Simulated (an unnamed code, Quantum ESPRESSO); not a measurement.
# Ballistic transmission: C2 chain between two Pt chains, part 3 of 4

Wanted: the transmission near the Fermi level and the conductance of this junction: C2 chain between two Pt chains.

Quantum ESPRESSO 7.5; plane-wave DFT, PBE, GBRV ultrasoft pseudopotentials; cross-check by the unnamed code with PAW datasets.

So far. Step 3 (Transmission with pwcond.x): The run is unpolarised; a magnetic state was not tried, may lie lower and would change T. Step 3 (Transmission with pwcond.x): At no point does T exceed the number of channels.

## (4) Transmission with pwcond.x, with nz1 = 1

Level of this step: transmission by pwcond, lead and junction from one cell; plane-wave DFT, PBE, GBRV ultrasoft pseudopotentials (Quantum ESPRESSO).

How much does a setting matter? One run is repeated with a change.

cond.w.in reads:

```
&inputcond
  outdir = './out'
  prefixt = 'scf'
  tran_file = 'cond.w.dat'
  bdl = 0.6400000000
  bds = 4.8081866667
  ikind = 1
  ewind = 4.0
  epsproj = 1e-05
  nz1 = 1
  energy0 = 2.0
  denergy = -0.1
/
1
  0.00000000 0.00000000 1.00000000
41
```

The run is started by

```
> OMP_NUM_THREADS=1 mpirun -n 4 pwcond.x -in cond.w.in > cond.w.out
```

Output:

```text
[banner, memory and clock lines left out]
Program PWCOND v.7.5 starts
[citation notice left out]

[...]
./out/scf.save/

[...]
negative rho (up, down):  2.513E+00 0.000E+00
     Reading collected, re-writing distributed wavefunctions

===== INPUT FILE containing all the regions =====

     GEOMETRY:

     lattice parameter (alat)  =      14.1729  a.u.
     the volume                =   13688.6844 (a.u.)^3
     the cross section         =     200.8724 (a.u.)^2
     l of the unit cell        =       4.8082 (alat)
     number of atoms/cell      =           16
     number of atomic types    =            2

     crystal axes: (cart. coord. in units of alat)
               a(1) = (  1.0000  0.0000  0.0000 )
               a(2) = (  0.0000  1.0000  0.0000 )
               a(3) = (  0.0000  0.0000  4.8082 )

   Cartesian axes

     site n.     atom                  positions (alat units)
          1        Pt     tau(  1)=(  0.5000  0.5000  4.8082  )
          2        Pt     tau(  2)=(  0.5000  0.5000  0.3200  )
          3        Pt     tau(  3)=(  0.5000  0.5000  0.6400  )
          4        Pt     tau(  4)=(  0.5000  0.5000  0.9600  )
          5        Pt     tau(  5)=(  0.5000  0.5000  1.2800  )
          6        Pt     tau(  6)=(  0.5000  0.5000  1.6000  )
          7        Pt     tau(  7)=(  0.5000  0.5000  1.9200  )
          8        C      tau(  8)=(  0.5000  0.5000  2.1621  )
          9        C      tau(  9)=(  0.5000  0.5000  2.3261  )
         10        Pt     tau( 10)=(  0.5000  0.5000  2.5682  )
         11        Pt     tau( 11)=(  0.5000  0.5000  2.8882  )
         12        Pt     tau( 12)=(  0.5000  0.5000  3.2082  )
         13        Pt     tau( 13)=(  0.5000  0.5000  3.5282  )
         14        Pt     tau( 14)=(  0.5000  0.5000  3.8482  )
         15        Pt     tau( 15)=(  0.5000  0.5000  4.1682  )
         16        Pt     tau( 16)=(  0.5000  0.5000  4.4882  )

     nr1s                      =           54
     nr2s                      =           54
     nr3s                      =          256
     nr1sx                     =           54
     nr2sx                     =           54
     nr3sx                     =          256
     nr1                       =           60
     nr2                       =           60
     nr3                       =          288
     nr1x                      =           60
     nr2x                      =           60
     nr3x                      =          288

 _______________________________
  Radii of nonlocal spheres:

     type       ibeta     ang. mom.          radius (alat units)
       Pt         1         0                    0.1753
       Pt         2         0                    0.1753
       Pt         3         1                    0.1753
       Pt         4         1                    0.1753
       Pt         5         2                    0.1753
       Pt         6         2                    0.1753
       C          1         0                    0.0930
       C          2         0                    0.0930
       C          3         1                    0.0930
       C          4         1                    0.0930
----- General information -----

--- T calc. with identical leads (ikind=1) ---

     nrx                       =           54
     nry                       =           54
     nz1                       =            1

     energy0               =         2.0E+00
     denergy               =        -1.0E-01
     nenergy               =         41
     ecut2d                =         3.4E+01
     ewind                 =         4.0E+00
     epsproj               =         1.0E-05

     number of k_|| points=    1
                       cryst. coord.
        k(    1) = (   0.0000000   0.0000000), wk =   1.0000000
----- Information about left/right lead -----

     nocros                   =           18
     noins                    =           18
     norb                     =           54
     norbf                    =          250
     nrz                      =           34

      iorb      type   ibeta   ang. mom.   m       position (alat)
        1        1       1        0        1   taunew(   1)=(  0.5000  0.5000  0.0000)
        2        1       2        0        1   taunew(   2)=(  0.5000  0.5000  0.0000)
[...]
54        1       6        2        5   taunew(  54)=(  0.5000  0.5000  0.6400)
    k slab    z(k)  z(k+1)     crossing(iorb=1,norb)
    1   0.0000 0.0188 0.0188   111111111111111111000000000000000000000000000000000000
    2   0.0188 0.0376 0.0188   111111111111111111000000000000000000000000000000000000
[...]
34   0.6212 0.6400 0.0188   000000000000000000000000000000000000111111111111111111
----- Information about scattering region -----

     noins                    =          214
     norb                     =          250
     norbf                    =          250
     nrz                      =          222

      iorb      type   ibeta   ang. mom.   m       position (alat)
        1        1       1        0        1   taunew(   1)=(  0.5000  0.5000  0.0000)
        2        1       2        0        1   taunew(   2)=(  0.5000  0.5000  0.0000)
[...]
250        1       6        2        5   taunew( 250)=(  0.5000  0.5000  4.1682)
 ngper, shell number =          545          70
 ngper, n2d =          545         149
---  E-Ef =    2.0000000  k =    0.0000000   0.0000000
---  ie =          1  ik =          1
 Nchannels of the left tip =            1
 Right moving states:
   k1(2pi/a)   k2(2pi/a)   E-Ef (eV)
  -0.2516234  -0.0000093   2.0000000
 Left moving states:
   k1(2pi/a)   k2(2pi/a)   E-Ef (eV)
   0.2516234  -0.0000093   2.0000000

 to transmit
 Band j to band i transmissions and reflections:
    j         i     |T_ij|^2    |R_ij|^2

    1 -->     1     0.05704     0.94296
   Total T_j, R_j =    0.05704  0.94296

E-Ef(ev), T(x2 spins) =    2.0000000   0.1140788
---  E-Ef =    1.9000000  k =    0.0000000   0.0000000
---  ie =          2  ik =          1
 Nchannels of the left tip =            1
 Right moving states:
   k1(2pi/a)   k2(2pi/a)   E-Ef (eV)
  -0.2580239  -0.0000091   1.9000000
 Left moving states:
   k1(2pi/a)   k2(2pi/a)   E-Ef (eV)
   0.2580239  -0.0000091   1.9000000

 to transmit
 Band j to band i transmissions and reflections:
    j         i     |T_ij|^2    |R_ij|^2

    1 -->     1     0.05868     0.94132
   Total T_j, R_j =    0.05868  0.94132

E-Ef(ev), T(x2 spins) =    1.9000000   0.1173519
---  E-Ef =    1.8000000  k =    0.0000000   0.0000000
---  ie =          3  ik =          1
 Nchannels of the left tip =            1
 Right moving states:
   k1(2pi/a)   k2(2pi/a)   E-Ef (eV)
  -0.2644715  -0.0000088   1.8000000
 Left moving states:
   k1(2pi/a)   k2(2pi/a)   E-Ef (eV)
   0.2644715  -0.0000088   1.8000000

 to transmit
 Band j to band i transmissions and reflections:
    j         i     |T_ij|^2    |R_ij|^2

    1 -->     1     0.06043     0.93957
   Total T_j, R_j =    0.06043  0.93957

E-Ef(ev), T(x2 spins) =    1.8000000   0.1208648
[... further energies and points left out ...]
---  E-Ef =   -1.8000000  k =    0.0000000   0.0000000
---  ie =         39  ik =          1
 Nchannels of the left tip =            3
 Right moving states:
   k1(2pi/a)   k2(2pi/a)   E-Ef (eV)
  -0.4408738  -0.0000254  -1.8000000
  -0.4736980  -0.0000044  -1.8000000
  -0.4736980  -0.0000044  -1.8000000
 Left moving states:
   k1(2pi/a)   k2(2pi/a)   E-Ef (eV)
   0.4408738  -0.0000254  -1.8000000
   0.4736980  -0.0000044  -1.8000000
   0.4736980  -0.0000044  -1.8000000

 to transmit
 Band j to band i transmissions and reflections:
    j         i     |T_ij|^2    |R_ij|^2

    1 -->     1     0.11246     0.88755
    1 -->     2     0.00000     0.00000
    1 -->     3     0.00000     0.00000
   Total T_j, R_j =    0.11246  0.88755

    2 -->     1     0.00000     0.00000
    2 -->     2     0.90214     0.00000
    2 -->     3     0.00000     0.09786
   Total T_j, R_j =    0.90214  0.09786

    3 -->     1     0.00000     0.00000
    3 -->     2     0.00000     0.09786
    3 -->     3     0.90214     0.00000
   Total T_j, R_j =    0.90214  0.09786

E-Ef(ev), T(x2 spins) =   -1.8000000   3.8334875
---  E-Ef =   -1.9000000  k =    0.0000000   0.0000000
---  ie =         40  ik =          1
 Nchannels of the left tip =            3
 Right moving states:
   k1(2pi/a)   k2(2pi/a)   E-Ef (eV)
  -0.4486521  -0.0000252  -1.9000000
  -0.4890478  -0.0000043  -1.9000000
  -0.4890478  -0.0000043  -1.9000000
 Left moving states:
   k1(2pi/a)   k2(2pi/a)   E-Ef (eV)
   0.4486521  -0.0000252  -1.9000000
   0.4890478  -0.0000043  -1.9000000
   0.4890478  -0.0000043  -1.9000000

 to transmit
 Band j to band i transmissions and reflections:
    j         i     |T_ij|^2    |R_ij|^2

    1 -->     1     0.10720     0.89280
    1 -->     2     0.00000     0.00000
    1 -->     3     0.00000     0.00000
   Total T_j, R_j =    0.10720  0.89280

    2 -->     1     0.00000     0.00000
    2 -->     2     0.91422     0.00000
    2 -->     3     0.00000     0.08578
   Total T_j, R_j =    0.91422  0.08578

    3 -->     1     0.00000     0.00000
    3 -->     2     0.00000     0.08578
    3 -->     3     0.91422     0.00000
   Total T_j, R_j =    0.91422  0.08578

E-Ef(ev), T(x2 spins) =   -1.9000000   3.8712817
---  E-Ef =   -2.0000000  k =    0.0000000   0.0000000
---  ie =         41  ik =          1
 Nchannels of the left tip =            3
 Right moving states:
   k1(2pi/a)   k2(2pi/a)   E-Ef (eV)
  -0.4563552  -0.0000250  -2.0000000
   0.4962292  -0.0000043  -2.0000000
   0.4962292  -0.0000043  -2.0000000
 Left moving states:
   k1(2pi/a)   k2(2pi/a)   E-Ef (eV)
   0.4563552  -0.0000250  -2.0000000
  -0.4962292  -0.0000043  -2.0000000
  -0.4962292  -0.0000043  -2.0000000

 to transmit
 Band j to band i transmissions and reflections:
    j         i     |T_ij|^2    |R_ij|^2

    1 -->     1     0.10308     0.89692
    1 -->     2     0.00000     0.00000
    1 -->     3     0.00000     0.00000
   Total T_j, R_j =    0.10308  0.89692

    2 -->     1     0.00000     0.00000
    2 -->     2     0.63449     0.00000
    2 -->     3     0.00000     0.36551
   Total T_j, R_j =    0.63449  0.36551

    3 -->     1     0.00000     0.00000
    3 -->     2     0.00000     0.36551
    3 -->     3     0.63449     0.00000
   Total T_j, R_j =    0.63449  0.36551

E-Ef(ev), T(x2 spins) =   -2.0000000   2.7441248
   T_tot     2.00000      0.11408E+00
   T_tot     1.90000      0.11735E+00
   T_tot     1.80000      0.12086E+00
   T_tot     1.70000      0.12466E+00
   T_tot     1.60000      0.12879E+00
   T_tot     1.50000      0.13336E+00
   T_tot     1.40000      0.13848E+00
   T_tot     1.30000      0.14436E+00
   T_tot     1.20000      0.15127E+00
   T_tot     1.10000      0.15964E+00
   T_tot     1.00000      0.17010E+00
   T_tot     0.90000      0.39165E+01
   T_tot     0.80000      0.41625E+01
   T_tot     0.70000      0.42056E+01
   T_tot     0.60000      0.42451E+01
   T_tot     0.50000      0.43151E+01
   T_tot     0.40000      0.44472E+01
   T_tot     0.30000      0.45291E+01
   T_tot     0.20000      0.45745E+01
   T_tot     0.10000      0.46216E+01
   T_tot    -0.00000      0.46753E+01
   T_tot    -0.10000      0.46244E+01
   T_tot    -0.20000      0.44704E+01
   T_tot    -0.30000      0.43154E+01
   T_tot    -0.40000      0.42223E+01
   T_tot    -0.50000      0.42922E+01
   T_tot    -0.60000      0.41815E+01
   T_tot    -0.70000      0.42170E+01
   T_tot    -0.80000      0.42649E+01
   T_tot    -0.90000      0.42973E+01
   T_tot    -1.00000      0.38501E+01
   T_tot    -1.10000      0.42513E+01
   T_tot    -1.20000      0.41986E+01
   T_tot    -1.30000      0.41499E+01
   T_tot    -1.40000      0.41164E+01
   T_tot    -1.50000      0.40022E+01
   T_tot    -1.60000      0.39199E+01
   T_tot    -1.70000      0.38511E+01
   T_tot    -1.80000      0.38335E+01
   T_tot    -1.90000      0.38713E+01
   T_tot    -2.00000      0.27441E+01

[...]
```

The changed values were drawn from a wide range, not chosen for quality; the comparison shows what they did here together.

Beside the run it was changed from:

| quantity | this run | unchanged run | difference |
| --- | --- | --- | --- |
| transmission at the Fermi level, one spin | 2.338 | 2.320 | 0.018 |
| lead channels at the Fermi level, one spin | 4 | 4 | 0 |

Over all energies T moves by up to 2.0, at 0.8 eV, where the two runs count unlike lead channels.

The physical values in this table move by up to 0.76 %.

(Part 3 of 4 ends here.)

[Logs are printed without paths, hosts, clocks, repeated set-up lines and the standing remarks that a program may print on its own settings, such as how far it seeks lower states.]

[Hosts, paths, dates, database ids (printed as entryN), source tags and the programs' standing remarks are cut or masked in the printed files.]

[Maps of the electrostatic potential energy from the unnamed code leave out the sawtooth potential of an applied field or a dipole correction, so their vacuum need not be flat; planar profiles and work functions include it.]
